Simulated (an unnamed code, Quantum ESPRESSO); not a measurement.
## CdS [001], wurtzite: pulling along c

The c axis is held at a set length while the cell relaxes sideways. How do the lateral strain and the stress follow? The strained cell has c along the load; unstrained it is a = 4.1227 Å, b = 4.1227 Å, c = 6.7063 Å, α = 90.00°, β = 90.00°, γ = 120.00°, with 4 atoms.

Calculated with Quantum ESPRESSO 7.5, PBEsol, GBRV 1.5 ultrasoft potentials, cutoff 680 eV, Fermi–Dirac smearing 0.02 eV, k-mesh 8×8×4, no spin polarisation, no spin-orbit coupling.

Relaxed positions at 0 %:

```
atom       x       y       z
  Cd  0.3333  0.6667  0.0000
  Cd  0.6667  0.3333  0.5000
   S  0.6667  0.3333  0.1234
   S  0.3333  0.6667  0.6234
```

```csv
ε_c (%),a (Å),c (Å),ε_a (%),"σ (GPa, tension positive)"
−3,4.1652,6.5051,1.030,−1.77
−2,4.1509,6.5721,0.683,−1.22
−1,4.1367,6.6392,0.338,−0.64
0,4.1227,6.7063,0.000,−0.02
1,4.1090,6.7733,−0.332,0.64
3,4.0821,6.9075,−0.987,2.03
```

**Question.** Fit both responses and give the free strain and the stress at +2 %, a row left out above.

Least squares with y = y0 + y1 ε + y2 ε² (ε in %) gives ε_a = 0.001 + (−0.3361) ε + (0.0023) ε² and σ = −0.02 + (0.634) ε + (0.016) ε² GPa. The linear terms put the ratio of free to applied strain at −0.336 and the Young modulus at 63 GPa.

At +2 % the free strain comes out as −0.662 %. The run itself gives −0.663 %, so the estimate misses by 0.001 %, a rounding's worth.

The stress comes out as 1.32 GPa. The run itself gives 1.32 GPa, so the estimate misses by 0.00 GPa, a rounding's worth.

The positive ε² term means that the crystal stiffens in tension.

The same fit over all rows at other levels or in other programs gives the strain ratio = −0.325 with PBEsol (unnamed code).

Wall times in the study that this comes from, which may hold more runs than are used here (PBEsol, CdS, 4 atoms, k-mesh 8×8×4), on shared hosts:

| program | run | cutoff | hardware | runs | wall time |
| --- | --- | --- | --- | --- | --- |
| unnamed code | cell relaxation | 600 eV | 4 threads of Arm Neoverse V2 | 1 | 8 s |
| unnamed code | cell relaxation and bands | 600 eV | 4 threads of Arm Neoverse V2 | 7 | 15 to 30 s each |

[Logs are printed without paths, hosts, clocks, repeated set-up lines and the standing remarks that a program may print on its own settings, such as how far it seeks lower states.]
